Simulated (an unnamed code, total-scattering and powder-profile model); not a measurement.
# The PDF of FeRu₃C

Space group Pm-3m (no. 221), a = 3.9568 Å.

| site | atom | x | y | z |
| --- | --- | --- | --- | --- |
| 3c | Ru | 1/2 | 1/2 | 0 |
| 1a | Fe | 0 | 0 | 0 |
| 1b | C | 1/2 | 1/2 | 1/2 |

The structure is made up (other elements in a known structure type) and was relaxed with DFT (PBEsol) in that symmetry; it need not be stable.

G(r) = 4πr[ρ(r) − ρ₀] is calculated in real space: each pair gives a Gaussian of variance (Ui + Uj)(1 − δ₂/r² + Qbroad²r²) and weight bi bj/⟨b⟩², damped by exp(−(Qdamp r)²/2) and cut at Qmax. Settings: X-ray weights (bi = Z), Uiso Ru 0.0087, Fe 0.0111, C 0.0146 Å², Qmax 27 Å⁻¹, Qdamp 0.04 Å⁻¹, Qbroad 0.01 Å⁻¹, δ₂ 2 Å², r up to 12.0 Å.

Q: Where are the maxima of G(r), and which pairs make the first ones?

| maximum (Å) | G (Å⁻²) | heaviest pairs near it |
| --- | --- | --- |
| 2.80 | 13.8 | Ru–Ru 2.798 Å, 8 per Ru on average; Ru–Fe 2.798 Å, 4 per Ru on average |
| 3.95 | 1.8 | Ru–Ru 3.957 Å, 6 per Ru on average |

Weights bi bj/⟨b⟩² an atom pair: Ru–Ru 1.80, Ru–Fe 1.06, Ru–C 0.25, Fe–Fe 0.63, Fe–C 0.15, C–C 0.03.

Further pairs under 3.3 Å, not among the heaviest above: Ru–C 1.978 Å, 2 per Ru.

Maxima of clear prominence from the shortest distance on, r in Å (G in Å⁻²): 2.80 (13.8), 3.95 (1.8), 4.84 (12.4), 5.60 (2.4), 6.25 (6.9), 6.85 (-2.3), 7.40 (14.3), 8.39 (6.4), 8.85 (1.6), 9.27 (0.1), 10.08 (13.6), 10.83 (4.6), 11.54 (3.5).

r in Å, G in Å⁻²: 0.90 -0.9, 1.05 -1.1, 1.20 -1.2, 1.35 -1.4, 1.50 -1.5, 1.65 -1.7, 1.80 -1.5, 1.95 -0.9, 2.10 -1.5, 2.25 -2.2, 2.40 -2.4, 2.55 -0.8, 2.70 9.0, 2.85 12.2, 3.00 0.7, 3.15 -2.9, 3.30 -3.1, 3.45 -3.1, 3.60 -3.3, 3.75 -2.3, 3.90 1.3, 4.05 0.4, 4.20 -2.9, 4.35 -3.0, 4.50 -2.7, 4.65 1.2, 4.80 11.4, 4.95 7.5, 5.10 -2.6, 5.25 -4.8, 5.40 -2.9, 5.55 1.9, 5.70 0.4, 5.85 -3.4, 6.00 -2.7, 6.15 3.7, 6.30 6.2, 6.45 -1.5, 6.60 -4.9, 6.75 -3.3, 6.90 -2.5, 7.05 -4.2, 7.20 0.6, 7.35 12.9, 7.50 9.1, 7.65 -3.3, 7.80 -5.4, 7.95 -4.5, 8.10 -4.2, 8.25 1.2, 8.40 6.4, 8.55 -0.1, 8.70 -1.9, 8.85 1.6, 9.00 -1.6, 9.15 -1.7, 9.30 -0.1, 9.45 -3.6, 9.60 -1.8, 9.75 -0.1, 9.90 2.3, 10.05 12.9, 10.20 6.7, 10.35 -5.7, 10.50 -7.8, 10.65 -3.0, 10.80 4.3, 10.95 0.4, 11.10 -5.1, 11.25 -4.9, 11.40 -0.7, 11.55 3.4, 11.70 -0.3, 11.85 -0.6, 12.00 1.0

Partial contributions at the maxima (each with its share of the baseline):

| r (Å) | Ru-Ru | Ru-Fe | Ru-C | Fe-Fe | Fe-C | C-C |
| --- | --- | --- | --- | --- | --- | --- |
| 2.80 | 8.9 | 5.2 | -0.2 | -0.1 | 0.0 | 0.0 |
| 3.95 | 2.6 | -1.0 | -0.2 | 0.4 | 0.0 | 0.0 |
| 4.85 | 7.9 | 4.9 | -0.3 | -0.1 | -0.1 | 0.0 |
| 5.60 | 3.5 | -1.4 | -0.2 | 0.6 | -0.1 | 0.0 |
| 6.25 | 4.3 | 3.0 | -0.2 | -0.2 | 0.0 | 0.0 |
| 6.85 | -0.6 | -1.7 | -0.3 | 0.2 | 0.0 | 0.0 |
| 7.40 | 9.1 | 5.8 | -0.2 | -0.2 | -0.1 | 0.0 |
| 8.40 | 3.7 | 2.9 | -0.1 | -0.2 | 0.0 | 0.0 |
| 8.85 | 3.0 | -2.1 | 0.0 | 0.7 | 0.0 | 0.0 |
| 9.25 | -0.4 | 0.6 | 0.1 | -0.2 | -0.1 | 0.0 |
| 10.10 | 8.3 | 5.5 | -0.3 | -0.2 | 0.1 | 0.0 |
| 10.85 | 2.4 | 2.3 | 0.1 | -0.2 | -0.1 | 0.0 |

Measured cost: 19 s on 4 threads of Arm Neoverse V1, shared host (unnamed code, cell relaxation, PBEsol, spin-polarised, FeRu3C, 5 atoms, k-mesh 7×7×7, cutoff 420 eV).

[A formula made up here can match a known compound.]
